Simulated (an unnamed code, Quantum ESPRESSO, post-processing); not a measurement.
# 2H-WOS, 1 layer against a metal electrode, part 3 of 4

How does the Fermi level of 2H-WOS, 1 layer move as charge is added against a counter-electrode?

Quantum ESPRESSO 7.5; plane-wave DFT, PBE, GBRV ultrasoft pseudopotentials; geometry by the unnamed code with PAW datasets.

So far. Step 3 (Ground state: charge -0.0242 e): Gauss's law asks for a slope of 180.95 q/A = -0.559 eV/Å in the gap; the run gives -0.560. Step 4 (Self-consistent run: charge -0.0121 e): The electrode's potential over the Fermi level goes from 2.275 to 3.609 eV, the far face's from 3.234 to 3.277 eV.

### Step 5. Self-consistent run

File q2.in:

```
&control
  prefix = 'q2'
  outdir = './out'
  pseudo_dir = './pseudo'
  calculation = 'scf'
  tprnfor = .true.
/
&system
  ibrav = 0
  nat = 3
  ntyp = 3
  ecutwfc = 40
  ecutrho = 200
  occupations = 'smearing'
  smearing = 'fd'
  degauss = 0.004
  assume_isolated = 'esm'
  esm_bc = 'bc3'
  tot_charge = 0.0
/
&electrons
  conv_thr = 1e-08
  mixing_beta = 0.4
  electron_maxstep = 120
  mixing_mode = 'local-TF'
  startingpot = 'file'
/
ATOMIC_SPECIES
  S   32.0600  s_pbe_v1.4.uspp.F.UPF
  W   183.8400  w_pbe_v1.2.uspp.F.UPF
  O   15.9990  o_pbe_v1.2.uspp.F.UPF
CELL_PARAMETERS angstrom
  3.00625874220068 -0.00000000000000 -0.00000000000000
  -1.50312937110034 2.60349644109484 0.00000000000000
  -0.00000000000000 0.00000000000000 19.02220385800000
ATOMIC_POSITIONS crystal
  S   0.333333333333 0.666666666667 0.084115026948
  W   0.000000000000 -0.000000000000 0.170040716494
  O   0.333333333333 0.666666666667 0.231305838310
K_POINTS automatic
  36 36 1 0 0 0
```

Started as:

```
> cp -r out/q1.save out/q2.save
> OMP_NUM_THREADS=1 mpirun -n 4 pw.x -nk 4 -in q2.in > q2.out
```

Output:

```text
[banner, memory and clock lines left out]
Program PWSCF v.7.5 starts
[...]
Message from routine setup:
[...]
number of electrons       =        26.00
     number of Kohn-Sham states=           17
     kinetic-energy cutoff     =      40.0000  Ry
     charge density cutoff     =     200.0000  Ry
[...]
number of k points=   127  Fermi-Dirac smearing, width (Ry)=  0.0040
[...]
Dense  grid:    47927 G-vectors     FFT dimensions: (  25,  25, 162)
[...]
The initial density is read from file :
[...]
negative rho (up, down):  6.452E-02 0.000E+00
     Starting wfcs are   21 randomized atomic wfcs
[...]
negative rho (up, down):  6.450E-02 0.000E+00
[...]
estimated scf accuracy    <       0.00404824 Ry
[...]
negative rho (up, down):  6.446E-02 0.000E+00
[...]
estimated scf accuracy    <       0.00214965 Ry
[...]
negative rho (up, down):  6.441E-02 0.000E+00
[...]
estimated scf accuracy    <       0.00024924 Ry
[...]
negative rho (up, down):  6.436E-02 0.000E+00
[...]
estimated scf accuracy    <       0.00010774 Ry
[...]
negative rho (up, down):  6.429E-02 0.000E+00
[...]
estimated scf accuracy    <       0.00005968 Ry
[...]
negative rho (up, down):  6.429E-02 0.000E+00
[...]
estimated scf accuracy    <       0.00000811 Ry
[...]
negative rho (up, down):  6.432E-02 0.000E+00
[...]
estimated scf accuracy    <       0.00001819 Ry
[...]
negative rho (up, down):  6.438E-02 0.000E+00
[...]
estimated scf accuracy    <       0.00000237 Ry
[...]
negative rho (up, down):  6.440E-02 0.000E+00
[...]
estimated scf accuracy    <       0.00000182 Ry
[...]
negative rho (up, down):  6.451E-02 0.000E+00
[...]
estimated scf accuracy    <       0.00000129 Ry
[...]
negative rho (up, down):  6.450E-02 0.000E+00
[...]
estimated scf accuracy    <       0.00000026 Ry
[...]
negative rho (up, down):  6.451E-02 0.000E+00
[...]
estimated scf accuracy    <       0.00000026 Ry
[...]
negative rho (up, down):  6.455E-02 0.000E+00
[...]
estimated scf accuracy    <       0.00000015 Ry
[...]
negative rho (up, down):  6.456E-02 0.000E+00
[...]
the Fermi energy is    -5.6491 ev
!    total energy              =    -215.66826675 Ry
     estimated scf accuracy    <          6.3E-09 Ry
     smearing contrib. (-TS)   =      -0.00000000 Ry
     internal energy E=F+TS    =    -215.66826675 Ry
[...]
one-electron contribution =   -6659.08967966 Ry
     hartree contribution      =    3323.81337551 Ry
     xc contribution           =     -56.99089586 Ry
     ewald contribution        =    3176.59893325 Ry
     convergence has been achieved in  14 iterations
     negative rho (up, down):  6.456E-02 0.000E+00
[...]
Total force =     0.005889     Total SCF correction =     0.000553
[...]
```

Hardware: 4 MPI ranks of Arm Neoverse N1, shared host.

Numbers from this step:

- Fermi energy: -5.649 eV
- vacuum line at the lower end of the cell, over the Fermi level: 4.023 eV
- slope of the potential above: -9.19e-6 eV/Å
- vacuum line at the upper end of the cell, over the Fermi level: 5.649 eV

The run needed 14 iterations to bring the estimated error under 1e-08 Ry.

The electrode's potential over the Fermi level goes from 3.609 to 5.649 eV, the far face's from 3.277 to 4.023 eV. The neutral sheet has a gap, in which the smearing places the Fermi level.

### Step 6. Self-consistent run: charge 0.0121 e

q3.in, as its differences from the input of step 5:

```diff
@@ -1,3 +1,3 @@
 &control
-  prefix = 'q2'
+  prefix = 'q3'
   outdir = './out'
@@ -18,3 +18,3 @@
   esm_bc = 'bc3'
-  tot_charge = 0.0
+  tot_charge = 0.0121
 /
```

Started as:

```
> cp -r out/q2.save out/q3.save
> OMP_NUM_THREADS=1 mpirun -n 4 pw.x -nk 4 -in q3.in > q3.out
```

Output:

```text
[banner, memory and clock lines left out]
Program PWSCF v.7.5 starts
[...]
Message from routine setup:
[...]
number of electrons       =        25.99
     number of Kohn-Sham states=           17
     kinetic-energy cutoff     =      40.0000  Ry
     charge density cutoff     =     200.0000  Ry
[...]
number of k points=   127  Fermi-Dirac smearing, width (Ry)=  0.0040
[...]
Dense  grid:    47927 G-vectors     FFT dimensions: (  25,  25, 162)
[...]
The initial density is read from file :
[...]
negative rho (up, down):  6.453E-02 0.000E+00
     Starting wfcs are   21 randomized atomic wfcs
[...]
negative rho (up, down):  6.451E-02 0.000E+00
[...]
estimated scf accuracy    <       0.00439960 Ry
[...]
negative rho (up, down):  6.444E-02 0.000E+00
[...]
estimated scf accuracy    <       0.00226970 Ry
[...]
negative rho (up, down):  6.435E-02 0.000E+00
[...]
estimated scf accuracy    <       0.00027865 Ry
[...]
negative rho (up, down):  6.434E-02 0.000E+00
[...]
estimated scf accuracy    <       0.00010707 Ry
[...]
negative rho (up, down):  6.428E-02 0.000E+00
[...]
estimated scf accuracy    <       0.00006011 Ry
[...]
negative rho (up, down):  6.428E-02 0.000E+00
[...]
estimated scf accuracy    <       0.00001025 Ry
[...]
negative rho (up, down):  6.431E-02 0.000E+00
[...]
estimated scf accuracy    <       0.00002208 Ry
[...]
negative rho (up, down):  6.437E-02 0.000E+00
[...]
estimated scf accuracy    <       0.00000226 Ry
[...]
negative rho (up, down):  6.441E-02 0.000E+00
[...]
estimated scf accuracy    <       0.00000218 Ry
[...]
negative rho (up, down):  6.452E-02 0.000E+00
[...]
estimated scf accuracy    <       0.00000156 Ry
[...]
negative rho (up, down):  6.451E-02 0.000E+00
[...]
estimated scf accuracy    <       0.00000054 Ry
[...]
negative rho (up, down):  6.452E-02 0.000E+00
[...]
estimated scf accuracy    <       0.00000033 Ry
[...]
negative rho (up, down):  6.455E-02 0.000E+00
[...]
estimated scf accuracy    <       0.00000011 Ry
[...]
negative rho (up, down):  6.455E-02 0.000E+00
[...]
estimated scf accuracy    <       0.00000013 Ry
[...]
negative rho (up, down):  6.457E-02 0.000E+00
[...]
estimated scf accuracy    <       0.00000008 Ry
[...]
negative rho (up, down):  6.457E-02 0.000E+00
[...]
the Fermi energy is    -7.6649 ev
!    total energy              =    -215.66206409 Ry
     estimated scf accuracy    <          2.6E-09 Ry
     smearing contrib. (-TS)   =      -0.00012089 Ry
     internal energy E=F+TS    =    -215.66194320 Ry
[...]
one-electron contribution =   -6656.66312398 Ry
     hartree contribution      =    3321.38360751 Ry
     xc contribution           =     -56.98135999 Ry
     ewald contribution        =    3176.59893325 Ry
     convergence has been achieved in  16 iterations
     negative rho (up, down):  6.457E-02 0.000E+00
[...]
Total force =     0.002207     Total SCF correction =     0.000126
[...]
```

Numbers from this step:

| Property | Result |
| --- | --- |
| Fermi energy | -7.665 eV |
| vacuum line at the lower end of the cell, over the Fermi level | 4.757 eV |
| slope of the potential above | 0.2798 eV/Å |
| vacuum line at the upper end of the cell, over the Fermi level | 7.665 eV |

The electrode's potential over the Fermi level goes from 5.649 to 7.665 eV, the far face's from 4.023 to 4.757 eV. The neutral sheet has a gap, in which the smearing places the Fermi level.

### Step 7. Self-consistent run: charge 0.0242 e

q4.in, as its differences from the input of step 6:

```diff
@@ -1,3 +1,3 @@
 &control
-  prefix = 'q3'
+  prefix = 'q4'
   outdir = './out'
@@ -18,3 +18,3 @@
   esm_bc = 'bc3'
-  tot_charge = 0.0121
+  tot_charge = 0.0242
 /
```

Started as:

```
> cp -r out/q3.save out/q4.save
> OMP_NUM_THREADS=1 mpirun -n 4 pw.x -nk 4 -in q4.in > q4.out
```

Output:

```text
[banner, memory and clock lines left out]
Program PWSCF v.7.5 starts
[...]
Message from routine setup:
[...]
number of electrons       =        25.98
     number of Kohn-Sham states=           17
     kinetic-energy cutoff     =      40.0000  Ry
     charge density cutoff     =     200.0000  Ry
[...]
number of k points=   127  Fermi-Dirac smearing, width (Ry)=  0.0040
[...]
Dense  grid:    47927 G-vectors     FFT dimensions: (  25,  25, 162)
[...]
The initial density is read from file :
[...]
negative rho (up, down):  6.454E-02 0.000E+00
     Starting wfcs are   21 randomized atomic wfcs
[...]
negative rho (up, down):  6.451E-02 0.000E+00
[...]
estimated scf accuracy    <       0.00441627 Ry
[...]
negative rho (up, down):  6.445E-02 0.000E+00
[...]
estimated scf accuracy    <       0.00225504 Ry
[...]
negative rho (up, down):  6.436E-02 0.000E+00
[...]
estimated scf accuracy    <       0.00027898 Ry
[...]
negative rho (up, down):  6.435E-02 0.000E+00
[...]
estimated scf accuracy    <       0.00011431 Ry
[...]
negative rho (up, down):  6.427E-02 0.000E+00
[...]
estimated scf accuracy    <       0.00006464 Ry
[...]
negative rho (up, down):  6.428E-02 0.000E+00
[...]
estimated scf accuracy    <       0.00001191 Ry
[...]
negative rho (up, down):  6.432E-02 0.000E+00
[...]
estimated scf accuracy    <       0.00002207 Ry
[...]
negative rho (up, down):  6.438E-02 0.000E+00
[...]
estimated scf accuracy    <       0.00000250 Ry
[...]
negative rho (up, down):  6.440E-02 0.000E+00
[...]
estimated scf accuracy    <       0.00000221 Ry
[...]
negative rho (up, down):  6.453E-02 0.000E+00
[...]
estimated scf accuracy    <       0.00000189 Ry
[...]
negative rho (up, down):  6.453E-02 0.000E+00
[...]
estimated scf accuracy    <       0.00000053 Ry
[...]
negative rho (up, down):  6.452E-02 0.000E+00
[...]
estimated scf accuracy    <       0.00000023 Ry
[...]
negative rho (up, down):  6.455E-02 0.000E+00
[...]
estimated scf accuracy    <       0.00000010 Ry
[...]
negative rho (up, down):  6.457E-02 0.000E+00
[...]
estimated scf accuracy    <       0.00000012 Ry
[...]
negative rho (up, down):  6.458E-02 0.000E+00
[...]
estimated scf accuracy    <       0.00000004 Ry
[...]
negative rho (up, down):  6.458E-02 0.000E+00
[...]
the Fermi energy is    -8.9876 ev
!    total energy              =    -215.65465619 Ry
     estimated scf accuracy    <          2.2E-09 Ry
     smearing contrib. (-TS)   =      -0.00017373 Ry
     internal energy E=F+TS    =    -215.65448246 Ry
[...]
one-electron contribution =   -6654.22548514 Ry
     hartree contribution      =    3318.94374420 Ry
     xc contribution           =     -56.97167478 Ry
     ewald contribution        =    3176.59893325 Ry
     convergence has been achieved in  16 iterations
     negative rho (up, down):  6.458E-02 0.000E+00
[...]
Total force =     0.005439     Total SCF correction =     0.000074
[...]
```

This step gave:

* Fermi energy: -8.988 eV
* vacuum line at the lower end of the cell, over the Fermi level: 4.789 eV
* slope of the potential above: 0.5595 eV/Å
* vacuum line at the upper end of the cell, over the Fermi level: 8.988 eV

The electrode's potential over the Fermi level goes from 7.665 to 8.988 eV, the far face's from 4.757 to 4.789 eV.

### Step 8. Self-consistent run: charge 0.0484 e

q5.in, as its differences from the input of step 7:

```diff
@@ -1,3 +1,3 @@
 &control
-  prefix = 'q4'
+  prefix = 'q5'
   outdir = './out'
@@ -18,3 +18,3 @@
   esm_bc = 'bc3'
-  tot_charge = 0.0242
+  tot_charge = 0.0484
 /
```

Started as:

```
> cp -r out/q4.save out/q5.save
> OMP_NUM_THREADS=1 mpirun -n 4 pw.x -nk 4 -in q5.in > q5.out
```

Output:

```text
[banner, memory and clock lines left out]
Program PWSCF v.7.5 starts
[...]
Message from routine setup:
[...]
number of electrons       =        25.95
     number of Kohn-Sham states=           17
     kinetic-energy cutoff     =      40.0000  Ry
     charge density cutoff     =     200.0000  Ry
[...]
number of k points=   127  Fermi-Dirac smearing, width (Ry)=  0.0040
[...]
Dense  grid:    47927 G-vectors     FFT dimensions: (  25,  25, 162)
[...]
The initial density is read from file :
[...]
negative rho (up, down):  6.452E-02 0.000E+00
     Starting wfcs are   21 randomized atomic wfcs
[...]
negative rho (up, down):  6.447E-02 0.000E+00
[...]
estimated scf accuracy    <       0.01847130 Ry
[...]
negative rho (up, down):  6.447E-02 0.000E+00
[...]
estimated scf accuracy    <       0.00909042 Ry
[...]
negative rho (up, down):  6.443E-02 0.000E+00
[...]
estimated scf accuracy    <       0.00122935 Ry
[...]
negative rho (up, down):  6.433E-02 0.000E+00
[...]
estimated scf accuracy    <       0.00048671 Ry
[...]
negative rho (up, down):  6.420E-02 0.000E+00
[...]
estimated scf accuracy    <       0.00028268 Ry
[...]
negative rho (up, down):  6.417E-02 0.000E+00
[...]
estimated scf accuracy    <       0.00010225 Ry
[...]
negative rho (up, down):  6.408E-02 0.000E+00
[...]
estimated scf accuracy    <       0.00003929 Ry
[...]
negative rho (up, down):  6.414E-02 0.000E+00
[...]
estimated scf accuracy    <       0.00001181 Ry
[...]
negative rho (up, down):  6.438E-02 0.000E+00
[...]
estimated scf accuracy    <       0.00000821 Ry
[...]
negative rho (up, down):  6.450E-02 0.000E+00
[...]
estimated scf accuracy    <       0.00000274 Ry
[...]
negative rho (up, down):  6.443E-02 0.000E+00
[...]
estimated scf accuracy    <       0.00000274 Ry
[...]
negative rho (up, down):  6.456E-02 0.000E+00
[...]
estimated scf accuracy    <       0.00000161 Ry
[...]
negative rho (up, down):  6.456E-02 0.000E+00
[...]
estimated scf accuracy    <       0.00000066 Ry
[...]
negative rho (up, down):  6.457E-02 0.000E+00
[...]
estimated scf accuracy    <       0.00000014 Ry
[...]
negative rho (up, down):  6.457E-02 0.000E+00
[...]
estimated scf accuracy    <       0.00000013 Ry
[...]
negative rho (up, down):  6.459E-02 0.000E+00
[...]
estimated scf accuracy    <       0.00000003 Ry
[...]
negative rho (up, down):  6.459E-02 0.000E+00
[...]
estimated scf accuracy    <       0.00000001 Ry
[...]
negative rho (up, down):  6.460E-02 0.000E+00
[...]
the Fermi energy is   -11.6158 ev
!    total energy              =    -215.63633090 Ry
     estimated scf accuracy    <          3.5E-09 Ry
     smearing contrib. (-TS)   =      -0.00021687 Ry
     internal energy E=F+TS    =    -215.63611403 Ry
[...]
one-electron contribution =   -6649.32596708 Ry
     hartree contribution      =    3314.04278555 Ry
     xc contribution           =     -56.95186575 Ry
     ewald contribution        =    3176.59893325 Ry
     convergence has been achieved in  18 iterations
     negative rho (up, down):  6.460E-02 0.000E+00
[...]
Total force =     0.015303     Total SCF correction =     0.000095
[...]
```

Read from the output:

- Fermi energy: -11.62 eV
- vacuum line at the lower end of the cell, over the Fermi level: 4.829 eV
- slope of the potential above: 1.119 eV/Å
- vacuum line at the upper end of the cell, over the Fermi level: 11.62 eV

The electrode's potential over the Fermi level goes from 8.988 to 11.616 eV, the far face's from 4.789 to 4.829 eV.

Gauss's law asks for a slope of 180.95 q/A = 1.119 eV/Å in the gap; the run gives 1.119.

Each curve counts from the Fermi level of its own run.

The runs together. The potential energy by z:

```
z (Å)  potential at -0.0242 e (eV)  potential at -0.0121 e (eV)  potential at 0 e (eV)  potential at 0.0121 e (eV)  potential at 0.0242 e (eV)  potential at 0.0484 e (eV)
   -9                         3.23                         3.28                   4.02                        4.76                        4.79                        4.83
   -8                         3.23                         3.28                   4.02                        4.76                        4.79                        4.83
   -7                         3.23                         3.28                   4.02                        4.76                        4.79                        4.83
   -6                         3.23                         3.28                   4.02                        4.76                        4.79                        4.83
   -5                         3.23                         3.28                   4.02                        4.76                        4.79                        4.83
   -4                         3.23                         3.28                   4.02                        4.76                        4.79                        4.83
   -3                         3.23                         3.28                   4.02                        4.76                        4.79                        4.83
   -2                         3.23                         3.28                   4.02                        4.76                        4.79                        4.83
   -1                         3.22                         3.26                   4.01                        4.74                        4.77                        4.81
    0                         2.88                         2.92                   3.67                        4.40                        4.44                        4.48
    1                        -5.18                        -5.14                  -4.39                       -3.65                       -3.62                       -3.57
    2                        -12.8                        -12.8                  -12.0                       -11.3                       -11.3                       -11.2
    3                        -15.4                        -15.4                  -14.6                       -13.9                       -13.9                       -13.8
    4                        -11.3                        -11.2                  -10.5                       -9.71                       -9.66                       -9.59
    5                         1.59                         1.73                   2.58                        3.40                        3.53                        3.75
    6                         4.15                         4.51                   5.58                        6.62                        6.96                        7.63
    7                         3.68                         4.31                   5.65                        6.96                        7.58                        8.80
    8                         3.12                         4.03                   5.65                        7.24                        8.14                        9.93
    9                         2.56                         3.75                   5.65                        7.52                        8.70                        11.0
```

### Step 9. Potential against charge, and the capacitance

The electrode's potential less the Fermi level by charge of the slab:

```csv
charge of the slab (1e13 e/cm²),electrode's potential less the Fermi level (eV)
-3.09,2.28
-1.55,3.61
0.00,5.65
1.55,7.66
3.09,8.99
6.18,11.6
```

Slopes between neighbouring charges; a slope that includes zero charge spans the gap. The differential capacitance by charge of the slab:

```
charge of the slab (1e13 e/cm²)  differential capacitance (μF/cm²)
                          -2.32                               1.86
                          -0.77                               1.21
                           0.77                               1.23
                           2.32                               1.87
                           4.64                               1.88
```

(Continued in part 4 of 4.)

[Logs are printed without paths, hosts, clocks, repeated set-up lines and the standing remarks that a program may print on its own settings, such as how far it seeks lower states.]

[Hosts, paths, dates, database ids (printed as entryN), source tags and the programs' standing remarks are cut or masked in the printed files.]

[Maps of the electrostatic potential energy from the unnamed code leave out the sawtooth potential of an applied field or a dipole correction, so their vacuum need not be flat; planar profiles and work functions include it.]
